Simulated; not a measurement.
# GaN (honeycomb monolayer): band gap by G0W0 on PBE, part 2 of 2

How far does one-shot GW move the PBE gap of GaN (honeycomb monolayer)?

PBE, then G0W0 on it, plane waves, PAW. Known limits of the many-body steps: not at the basis limit; coarse mesh for a sheet; no spin-orbit coupling.

So far. Step 2 (Bands along the symmetry lines): The gap is indirect, with the least direct gap 0.29 eV higher.

## (3) The quasiparticle correction

Now the one-shot GW correction: screening in the RPA, then the self-energy of the levels asked for. This step takes PAW set soft_1 files.

This step: G0W0 on PBE, plane waves, PAW; PAW set soft_1.

Contents of input.yaml:

```yaml
crystal:
  lattice:
    - [3.2065922944, 0.0, 0.0]
    - [-1.6032961472, 2.7769903865, 0.0]
    - [0.0, 0.0, 23.2]
  atoms:
    - { symbol: Ga, position: [0.3333333333, 0.6666666667, 0.5] }
    - { symbol: "N", position: [0.6666666667, 0.3333333333, 0.5] }
  periodic: [true, true, false]
kpoints:
  mp_grid: { grid: [6, 6, 1] }
hamiltonian:
  xc: pbe
  pseudopotentials: { kind: paw, paw: { folder: soft_1 } }
scf:
  occupations: { method: fixed }
  convergence: { dr2_threshold: 1.0e-10 }
gw:
  n_empty_bands: 304
  ecut_chi: 75.0
  qp_bands: [v2, c2]
  qp_kpoints: band_edges
  screening: { model: contour_deformation }
```

Launch:

```console
> dft run input.yaml --threads 4 --pin off --max-ram 17510MiB --backend cpu --events-out ev --progress --plain --runs-dir out
```

Numbers of over 12 decimals in the logs are rounded to 6 here.

The program printed:

```text
[...]
Crystal: 2 atoms, lattice volume = 206.588 Å³
Basis set: ecut = 420 eV, 4085 PW (Γ)
Bands: 13, of which v1, the nominal top of the filled ones, is band 9 counted from 1 (8 counted from 0)
Symmetry: 12 space group operations
[...]
k-points: 7 of 36 (time reversal used)
[...]
SCF iter   1: F=—  HF=-4170.036656 eV  |F-HF|=—  |Δ(HF+E_count)|=         —  Δρ=6.18e-2  dr2=1.02e1  ethr=3.10e-3  ⟨swp⟩=6.1  Hψ=542  notcnv=0  defer=14
[...]
SCF iter  11: F=-4167.207584 eV  HF=-4167.207584 eV  |F-HF|=5.82e-11  |Δ(HF+E_count)|=  7.46e-10  Δρ=2.11e-7  dr2=7.91e-11  ethr=1.00e-12  ⟨swp⟩=9.0  Hψ=626  notcnv=0
SCF 1 converged in 11 iterations: F = -4167.207584 eV  dr2 = 7.91e-11
[...]
NSCF: frozen V_eff on 7 k-points
G₀W₀ screening: q 1/7
[... further progress lines ...]
SCF converged after 11 iterations
Free energy (F): -4167.207584 eV
[...]
Internal energy: -4167.207584 eV  (E = F + TS)
E sigma→0 (E₀):  -4167.207584 eV
Fermi energy:    -5.287048 eV
[...]
--- Band table (eV; the first three rows and the last of 7) ---
  k-point 0: bands = [... 5 lower, -17.7423, -7.8718, -5.5716, -5.5716, -3.1024, -0.5201 (-0.5238°), -0.1319, 0.6289]
  k-point 1: bands = [... 5 lower, -17.5875, -7.4429, -7.4367, -6.0818, -1.8606, -0.1747 (-0.1761°), 0.5206, 1.0561]
  k-point 2: bands = [... 5 lower, -17.0615, -10.0521, -6.9670, -6.3722, -0.4696, 0.0059, 1.8253, 2.2726]
  k-point 6: bands = [... 5 lower, -16.2023, -10.8404, -9.5425, -5.2870, -0.2061, 2.1340, 3.5956, 4.0779]
  ° read free of the cell's end (the report's vacuum.weakly_bound_levels)
--- G₀W₀: contour deformation, 6 samples at zero and on the imaginary axis and 3 off it, 36 q-points, 304 empty bands' worth ---
  eigenvalues of the whole cell's RPA ε∞ on this k-mesh (on a slab, of 1 + 4πα/V) = 1.1016, 1.8286, 1.8286; static W/v taken at q = 0 is 0.708190
  gw.qp_kpoints: band_edges: 7 of 7 stored k-points solved, in 1 pass; an edge of the gap read off the rows below is read off those points alone
  `?` marks the rows in doubt; gw_qp.tsv's column doubts and the gw_qp event give each row's grounds
    ik  band        ε_KS         Σx   Σc(E_QP)       V_xc       Z   E_QP_lin       E_QP  E_QP is
     0     8     -5.5716   -24.4921     2.9149   -20.6688  0.7514    -6.5040    -6.4800  root
     0     9     -5.5716   -24.4921     2.9149   -20.6688  0.7514    -6.5040    -6.4800  root
     0    10     -3.1024    -8.5962    -2.8201   -12.4582  0.8026    -2.0310    -2.0605  root
     0    11     -0.5201    -2.1763    -1.3899    -4.0969  0.8658     0.0135     0.0107  root
     1     8     -7.4367   -23.2496     3.1092   -19.1080  0.7366    -8.5078    -8.4691  root
     1     9     -6.0818   -23.7879     3.0059   -19.8435  0.7476    -7.0471    -7.0201  root
     1    10     -1.8606    -7.9888    -2.6817   -11.6827  0.8000    -0.8191    -0.8483  root
     1    11     -0.1747    -3.1231    -1.7396    -5.5505  0.8459     0.5203     0.5130  root
     2     8     -6.9670   -22.6319     3.1906   -18.4752  0.7395    -7.9639    -7.9331  root
     2     9     -6.3722   -19.1472     3.1328   -14.9297  0.7282    -7.5017    -7.4569  root
     2    10     -0.4696    -7.7432    -3.2534   -12.1067  0.7905     0.6810     0.6405  root
     2    11      0.0059    -5.8368    -2.9448    -9.7644  0.7904     1.0187     0.9887  root
     3     8     -7.3636   -22.0912     3.2719   -17.8521  0.7357    -8.3625    -8.3308  root
     3     9     -5.6278   -20.4818     3.1016   -16.4098  0.7316    -6.6300    -6.5982  root
     3    10     -0.5097    -5.2783    -3.2211    -9.3604  0.7970     0.3731     0.3513  root
     3    11     -0.0202    -9.1555    -3.6748   -14.0518  0.7841     1.2528     1.2014  root
     4     8     -7.2092   -22.3244     3.1769   -18.1450  0.7376    -8.2470    -8.2117  root
     4     9     -6.6835   -18.7452     3.1855   -14.4402  0.7252    -7.8539    -7.8031  root
     4    10     -0.5209    -6.7730    -2.8902   -10.6783  0.7961     0.5270     0.4942  root
     4    11      0.1198    -5.3251    -2.6542    -8.9371  0.7988     1.1048     1.0775  root
     5     8     -8.2949   -21.2707     3.4154   -16.8234  0.7241    -9.3700    -9.3268  root
     5     9     -5.6766   -20.2896     3.0756   -16.2312  0.7320    -6.6923    -6.6594  root
     5    10     -0.2267    -5.6156    -3.2739    -9.8199  0.7900     0.7302     0.7036  root
     5    11      0.9468    -8.4489    -3.6956   -13.3892  0.7667     2.2503     2.1916  root
     6     8     -9.5425   -20.1224     3.7811   -15.2756  0.6996   -10.6652   -10.6081  root
     6     9     -5.2870   -21.1011     3.0788   -17.1124  0.7326    -6.2234    -6.1969  root
     6    10     -0.2061    -5.2417    -3.5084    -9.6645  0.7889     0.7340     0.7084  root
     6    11      2.1340    -9.4711    -4.4043   -15.2785  0.7386     3.6675     3.5371  root ?
```

It took 73 s on 4 threads of Arm Neoverse V1, shared host; peak memory 2 GiB; 4.8 min of CPU time.

Numbers from this step:

| Property | Result |
| --- | --- |
| bands summed | 313 |
| plane waves in the screening matrix | 297 |
| q-points in the mesh | 36 |
| G0W0 gap on the mesh | 4.136 eV |
| k of the valence top | 0.3333, 0.3333, 0 |
| k of the conduction bottom | 0, 0, 0 |
| starting gap on the mesh | 2.185 eV |
| Z at the valence top | 0.7326 |
| Z at the conduction bottom | 0.8026 |
| least direct G0W0 gap on the computed points | 4.419 eV |

The gap on the mesh goes from 2.18 eV to 4.14 eV, a correction of +1.95 eV. Between the two edge states, bare exchange in place of the xc potential would open the gap by 7.85 eV, and correlation takes back 5.90 eV.

Limits: finite bands, cutoff and mesh; coarse mesh for a sheet; no spin-orbit coupling. v1 is the top filled band, c1 the lowest empty one. The levels before and after the correction (eV, zero at the valence-band top of each column):

```tsv
	conduction bottom	valence top
Kohn-Sham	2.18	0.00
G0W0	4.14	0.00
```

```tsv
	level	occupation	energy (eV)
Kohn-Sham	Γ v2-v1	2	-0.285
Kohn-Sham	Γ c1	0	2.185
Kohn-Sham	Γ c2	0	4.767
Kohn-Sham	(0.333 0.333 0) v2	2	-4.255
Kohn-Sham	(0.333 0.333 0) v1	2	0.000
Kohn-Sham	(0.333 0.333 0) c1	0	5.081
Kohn-Sham	(0.333 0.333 0) c2	0	7.421
G0W0	Γ v2-v1	2	-0.283
G0W0	Γ c1	0	4.136
G0W0	Γ c2	0	6.208
G0W0	(0.333 0.333 0) v2	2	-4.411
G0W0	(0.333 0.333 0) v1	2	0.000
G0W0	(0.333 0.333 0) c1	0	6.905
G0W0	(0.333 0.333 0) c2	0	9.734
```

The parts of the quasiparticle energy at the two band edges (eV; QP = start + Σx + Σc − Vxc):

```tsv
run	edge	start	Σx	Σc	Vxc	Z	QP
G0W0	valence top	-5.29	-21.10	3.08	-17.11	0.73	-6.20
G0W0	conduction bottom	-3.10	-8.60	-2.82	-12.46	0.80	-2.06
```

## (4) Spin-orbit coupling

The many-body steps leave out spin-orbit coupling, so its effect is taken from a two-component run, with twice the bands.

This step: DFT, PBE with spin-orbit coupling, plane waves, PAW; PAW set soft_1.

Contents of input.yaml:

```yaml
crystal:
  lattice:
    - [3.2065922944, 0.0, 0.0]
    - [-1.6032961472, 2.7769903865, 0.0]
    - [0.0, 0.0, 23.2]
  atoms:
    - { symbol: Ga, position: [0.3333333333, 0.6666666667, 0.5] }
    - { symbol: "N", position: [0.6666666667, 0.3333333333, 0.5] }
  periodic: [true, true, false]
kpoints:
  mp_grid: { grid: [9, 9, 1] }
  band_path:
    path: [[0.0, 0.0, 0.0], [0.5, 0.0, 0.0], [0.3333333333, 0.3333333333, 0.0]]
    npoints: 1
hamiltonian:
  xc: pbe
  pseudopotentials: { kind: paw_fr, paw: { folder: soft_1 } }
scf:
  occupations: { method: fixed }
  n_extra_bands: 8
magnetization:
  noncollinear: true
  spin_orbit: true
output:
  eigenvalues: true
```

The program printed:

```text
[...]
non-collinear run that drives no moment, with spin-orbit: no starting moment large enough to seed its density (crystal.atoms[].spin), no starting occupations that ask for one, no magnetisation constraint and no magnetic field, so the semilocal B_xc is pinned to zero
Crystal: 2 atoms, lattice volume = 206.588 Å³
Basis set: ecut = 420 eV, 4085 PW (Γ)
Bands: 26, of which v1, the nominal top of the filled ones, is band 18 counted from 1 (17 counted from 0)
Symmetry: 12 space group operations + 12 with time reversal
[...]
k-points: 12 of 81 (time reversal used)
Projection manifold: j_resolved (fully-relativistic pseudo-atomic orbitals)
[...]
SCF iter   1: F=—  HF=-4170.114823 eV  |F-HF|=—  |Δ(HF+E_count)|=         —  Δρ=6.18e-2  dr2=1.02e1  dr2_m=0.00e0 (ungated)  ethr=3.10e-3  |M|=0.00e0 ∫|m|=0.00e0 μB  |m|>n=0.0e0 m-floor=0.0e0 τ_xc=0.0e0  β_m=0.30  ⟨swp⟩=6.2  Hψ=1643  notcnv=0  defer=48
[...]
SCF iter   8: F=-4167.291901 eV  HF=-4167.291901 eV  |F-HF|=3.11e-8  |Δ(HF+E_count)|=   8.42e-8  Δρ=3.85e-6  dr2=3.73e-8  dr2_m=0.00e0 (ungated)  ethr=5.56e-10  |M|=0.00e0 ∫|m|=0.00e0 μB  |m|>n=0.0e0 m-floor=0.0e0 τ_xc=0.0e0  ⟨swp⟩=25.4  Hψ=2961  notcnv=0
SCF 1 converged in 8 iterations: F = -4167.291901 eV  dr2 = 3.73e-8
[...]
SCF converged after 8 iterations
Magnetization: |M| = 0.0000 μB,  M = (+0.0000, +0.0000, +0.0000) μB
Absolute magnetization: 0.0000 μB (∫|m|)
  site 0: m = (+0.0000, +0.0000, +0.0000) μB, |m| = 0.0000 μB  (R = 0.76 Å)
  site 1: m = (+0.0000, +0.0000, +0.0000) μB, |m| = 0.0000 μB  (R = 0.76 Å)
Free energy (F): -4167.291901 eV
[...]
Internal energy: -4167.291901 eV  (E = F + TS)
E sigma→0 (E₀):  -4167.291901 eV
Fermi energy:    -5.288481 eV
[...]
--- Band table (eV; the first three rows and the last of 12) ---
  k-point 0: bands = [... 14 lower, -5.5841, -5.5841, -5.5723, -5.5723, -3.1054, -3.1054, -0.5216 (-0.5253°), -0.5216 (-0.5253°), ... 4 higher]
  k-point 1: bands = [... 14 lower, -6.5837, -6.5837, -5.8240, -5.8240, -2.3938, -2.3938, -0.3555 (-0.3580°), -0.3555 (-0.3580°), ... 4 higher]
  k-point 2: bands = [... 14 lower, -7.1364, -7.1364, -6.3935, -6.3935, -1.3502, -1.3502, 0.0023 (0.0019°), 0.0023 (0.0019°), ... 4 higher]
  k-point 11: bands = [... 14 lower, -9.5803, -9.5172, -5.2956, -5.2885, -0.2103, -0.2092, 2.1256, 2.1340, ... 4 higher]
  ° read free of the cell's end (the report's vacuum.weakly_bound_levels)
```

The job ended after 7.4 s (4 threads; peak memory 0.8 GiB).

This step gave:

```yaml
gap: 2.183 eV
valence_top_at: K
conduction_bottom_at: Γ
least_direct_gap: 2.467 eV
cell_height: 23.2 Å
thickness_between_outer_atoms: 0 Å
ionisation_potential_top_face: 5.288 eV
electron_affinity_top_face: 3.105 eV
```

The gap is that of PBE.

With spin-orbit coupling the PBE gap goes from 2.186 eV to 2.183 eV, a change of −0.003 eV, read at the same corners and edge points and on the mesh. Added to the G0W0 gap, 4.136 eV, it gives 4.133 eV.

## (5) Outcome

```json
{
 "PBE gap": "2.19 eV, indirect",
 "G0W0 gap on the mesh": "4.14 eV, from k = (0.333, 0.333, 0.000) to k = Γ",
 "with the spin-orbit change": "4.13 eV",
 "GW settings": "6×6×1 mesh, 304 empty bands, screening to 75 eV, PAW set soft_1 files",
 "known limits": "not at the basis limit; coarse mesh for a sheet"
}
```

**Reading.** G0W0 changes the gap by +1.95 eV, from 2.18 eV to 4.14 eV on the mesh: the valence edge shifts by −0.91 eV and the conduction edge by +1.04 eV on the run's own scale; in a sheet such absolute shifts are far from their band limit. Z is 0.73 and 0.80 at the edges, as usual for well-defined quasiparticles. The GW step took 73 s, about 33 times the 2.2 s of the PBE step. The run is at finite bands, cutoff and mesh; with a second rung (132 bands and 41 eV gave 4.00 eV, 313 bands and 75 eV 4.14 eV), a line in one over the bands estimates the limit at 4.23 eV on this mesh. The mesh in the plane is coarse for a sheet; gap and any exciton binding can still move on denser ones.

[Paths, hosts, dates, memory and timing lines, banners, echoed tables and standing remarks are left out of the program output.]

[Logs are printed without paths, hosts, clocks, repeated set-up lines and the standing remarks that a program may print on its own settings, such as how far it seeks lower states.]

[Runs of the session that timed out or met a known fault of the program may be left out.]

[Cells called generated may have been cut or substituted from an entry of the Crystallography Open Database or the Materials Project.]

[Hosts, paths, dates, database ids (printed as entryN), source tags and the programs' standing remarks are cut or masked in the printed files.]
